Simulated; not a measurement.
# Relaxation energies, trap level and residence time of a hole in a 65-atom model of glassy 29BaO-71TiO₂

I have a periodic cell of barium titanate glass, Ba₇Ti₁₇O₄₁, from which one electron has been removed. How deeply the hole digs itself in decides whether it drifts through the oxide under bias or sits there as trapped charge. Before trusting the runs I want to see that their energies and eigenvalues tell the same story, and to turn them into a time.

## Four energies, two structures

Let R₀ be the relaxed structure of the neutral cell and R_q that of the charged cell. Each charge state, evaluated on both structures, gives one relaxation energy:

λ_q = E_q(R₀) − E_q(R_q)

λ₀ = E₀(R_q) − E₀(R₀)

If both energies are parabolas along the displacement x from R₀ to R_q, a distance a apart, then E₀ = ½K₀x² and E_q = C + ½K_q(x − a)². Hence λ₀ = ½K₀a² and λ_q = ½K_qa², which are equal when the stiffnesses are.

The vertical level is minus the energy to remove an electron at fixed atoms:

V(R) = E(N) − E(N−1) = E₀(R) − E_q(R)

Subtracting its values on the two structures gives

V(R_q) − V(R₀) = [E₀(R_q) − E₀(R₀)] + [E_q(R₀) − E_q(R_q)] = λ₀ + λ_q

This is an identity and needs no parabolas.

## The same level from eigenvalues

Now let the occupation f of the trapped state run from 0 to 1 at fixed atoms. The Kohn–Sham energy is E = Σ fᵢ⟨ψᵢ|t|ψᵢ⟩ + F[n], with t the kinetic operator and n = Σ fᵢ|ψᵢ|². Differentiating with respect to f gives ⟨ψ|t + δF/δn|ψ⟩ = ε from the explicit occupation. The change of the orbitals adds Σ fᵢεᵢ d⟨ψᵢ|ψᵢ⟩/df, which vanishes because they stay normalised. This is Janak's theorem, ∂E/∂f = ε, and therefore

V = ∫₀¹ ε(f) df

I take ε as linear in f, because the density responds almost in proportion to a small change of charge. With ε(f) = ε(0) + Uf,

V = ε(0) + ½U = ½[ε(0) + ε(1)], where U = ε(1) − ε(0)

The filled eigenvalue alone thus lies ½U above V. A further term cf² in ε would make the midpoint too high by c/2 − c/3 = c/6.

| quantity | symbol | value | unit | origin |
| --- | --- | --- | --- | --- |
| energy of the neutral cell on its own structure R₀, less −104975 eV | E_0(R_0) | 0.086489 | eV | computed [1] |
| energy of the charged cell on R₀ (first step of its relaxation), same zero | E_q(R_0) | −6.08026 | eV | computed [1] |
| energy of the charged cell on its relaxed structure R_q | E_q(R_q) | −6.36916 | eV | computed [1] |
| energy of the neutral cell on R_q | E_0(R_q) | 0.97629 | eV | computed [1] |
| highest filled level of the neutral cell on R₀, on the runs' scale (zero at the mean electrostatic potential) | ε_0(R_0) | 6.2623 | eV | computed [1] |
| highest filled level of the neutral cell on R_q | ε_0(R_q) | 7.7371 | eV | computed [1] |
| the same level in the charged cell on R_q (now empty in one spin) | ε_q(R_q) | 6.9404 | eV | computed [1] |
| distance from the highest filled to the lowest empty level of the neutral cell on R₀, zone centre (either may be an isolated state) | E_g | 2.80 | eV | computed [1] |
| temperature | T | 400 | K | chosen condition |
| attempt frequency | ν | 1.00×10¹³ | 1/s | assumed, of the order of a lattice vibration |
| unscreened image energy of a unit point charge in this cell, αe²/(8πε₀V^(1/3)) | u | 2.08 | eV | from the cell, by an Ewald sum |

[1] Computed: unnamed code, Kohn-Sham DFT, LDA, PAW, plane waves; PAW set soft_1.

Constants: k_B = 8.6173×10⁻⁵ eV/K.

The common offset of the total energies cancels in V. The energy of a charged cell and the eigenvalues both take the mean electrostatic potential as zero, so V can be compared directly with the eigenvalues, but it is not an ionisation energy against vacuum.

The spin moments show where the hole sits after relaxation:

Atoms with the largest spin moments in the charged, relaxed cell (moments in spheres about the atoms) (computed: unnamed code, Kohn-Sham DFT, LDA, PAW, plane waves; PAW set soft_1):

| atom | moment (μB) | share of the summed magnitudes |
| --- | --- | --- |
| O | 0.41 | 0.45 |
| O | 0.31 | 0.34 |
| O | 0.071 | 0.077 |

Two oxygen atoms carry most of it, so I may speak of a localised state on R_q.

## Numbers

Relaxation energies:

λ_q = −6.08026 − (−6.36916) = 0.289 eV

λ₀ = 0.97629 − 0.086489 = 0.890 eV

Vertical levels from total energies:

V(R₀) = 0.086489 − (−6.08026) = 6.1667 eV

V(R_q) = 0.97629 − (−6.36916) = 7.3454 eV

The level moves up by

λ_q + λ₀ = 0.289 + 0.890 = 1.18 eV

while the neutral cell's eigenvalue moves by

Δε = 7.7371 − 6.2623 = 1.47 eV

which is about half of the 2.80 eV gap.

Midpoint and curvature on R_q:

V_SJ = (7.7371 + 6.9404)/2 = 7.3388 eV

U = 7.7371 − 6.9404 = 0.797 eV

On R₀ the filled eigenvalue lies above the vertical level by

δ(R₀) = 6.2623 − 6.1667 = 0.096 eV

For the time, I let the hole escape to the frontier level of the unrelaxed network. That takes the charged cell from E_q(R_q) to E_q(R₀) and costs λ_q. With an attempt frequency ν of the order of a lattice vibration, at 400 K,

τ = ν⁻¹ exp(λ_q/k_BT)

τ = exp[0.289/(8.6173×10⁻⁵ × 400)]/(1.00×10¹³ s⁻¹) = 4.4×10⁻¹⁰ s

| quantity | by hand | reference | unit | hand value less reference |
| --- | --- | --- | --- | --- |
| vertical level on R_q: midpoint of two eigenvalues against the difference of total energies | 7.3388 | 7.3454 (a) | eV | −0.0066 |
| the neutral cell's eigenvalue alone against the same difference | 7.7371 | 7.3454 (a) | eV | +0.39 |
| relaxation energy of the charged cell against the strain energy of the neutral one (equal for equal parabolas) | 0.289 | 0.890 (a) | eV | −0.601 (−68 %) |

(a) Full calculation, as in [1].

## What the comparison says

The midpoint works. Its miss corresponds to a c of only a few hundredths of an eV, small beside U. Both sides come from the same LDA runs and carry the same image term, so this confirms the linearity of ε and says nothing about the functional. The filled eigenvalue alone is too high by 0.39 eV, the expected half of U. Because this offset is smaller on R₀, the eigenvalue exaggerates the move of the level.

The two relaxation energies are far from equal. Unequal stiffness would require the neutral network to be about three times as stiff as the charged one, which seems a lot for one missing electron, though anharmonicity could supply part of it. The other explanation is that on R₀ the hole occupies a more extended state, lying below the trapped state's own parabola, so that λ_q comes out small. The four energies cannot separate these, but the full calculation of the charged cell on R₀ shows the hole spread over many oxygen atoms, none with more than about a tenth of the spin moment. The second explanation therefore applies, though unequal stiffness may add to it. The small δ(R₀), about a quarter of the offset on R_q, fits such a state.

## What limits the accuracy

The limiting input is λ_q, through the exponential. At 400 K, k_BT is about 0.034 eV, so each 0.08 eV added to λ_q lengthens τ tenfold. An error in ν enters only in inverse proportion.

The periodic images alone shift λ_q by more than that. They lower the energy of a localised charge by u/ε, with u = 2.08 eV; ε is ε∞ while the atoms are fixed and ε_s once they have relaxed. The dielectric constants of this model were not computed, so I take rough values for such an oxide, ε∞ about 5 and ε_s about 20:

- If the hole is already localised on R₀, λ_q lacks u(1/ε∞ − 1/ε_s), about 0.3 eV, and τ rises by nearly four powers of ten.
- If it is spread over the cell on R₀, λ_q is too large by u/ε_s, about 0.1 eV, and τ falls by a little over one.

Since the hole on R₀ is spread over many oxygen atoms, the second case is the nearer one. λ₀ lacks the first term in either case, so the correction cannot remove the inequality λ₀ > λ_q, and with these constants it increases the move of the level.

LDA spreads excess carriers too readily and understates both relaxation energies; it also understates the gap. The barrier may exceed λ_q, and the frontier level of so small a cell is not a mobility edge. These points mostly favour a longer stay.

My answer for this trap is a level that rises by somewhat more than 1 eV and a hole that stays for a fraction of a nanosecond on the uncorrected energies. The image correction for a hole spread out on R₀ would shorten this to some tens of picoseconds, while the LDA error and a higher barrier would lengthen it. On these energies the hole is held only briefly and can drift on from trap to trap, rather than sit as lasting trapped charge; the LDA error keeps that answer provisional. Another sample of the glass would have other traps, so none of this is an average for the material.

Wall times in the study that this comes from, which may hold more runs than are used here (Ba7Ti17O41, 65 atoms, k-mesh 1×1×1, cutoff 420 eV), all on 4 threads of Arm Neoverse V2, shared host:

| run | level | charge | runs | wall time |
| --- | --- | --- | --- | --- |
| relaxation of atoms | LDA | 0 | 1 | 2 min |
| SCF and DOS | LDA | 0 | 2 | 16 s each |
| relaxation of atoms | LDA, spin-polarised | -1 | 1 | 2.5 min |
| SCF and DOS | LDA, spin-polarised | +1 | 2 | 32 to 45 s each |
| relaxation of atoms | LDA, spin-polarised | +1 | 1 | 4 min |
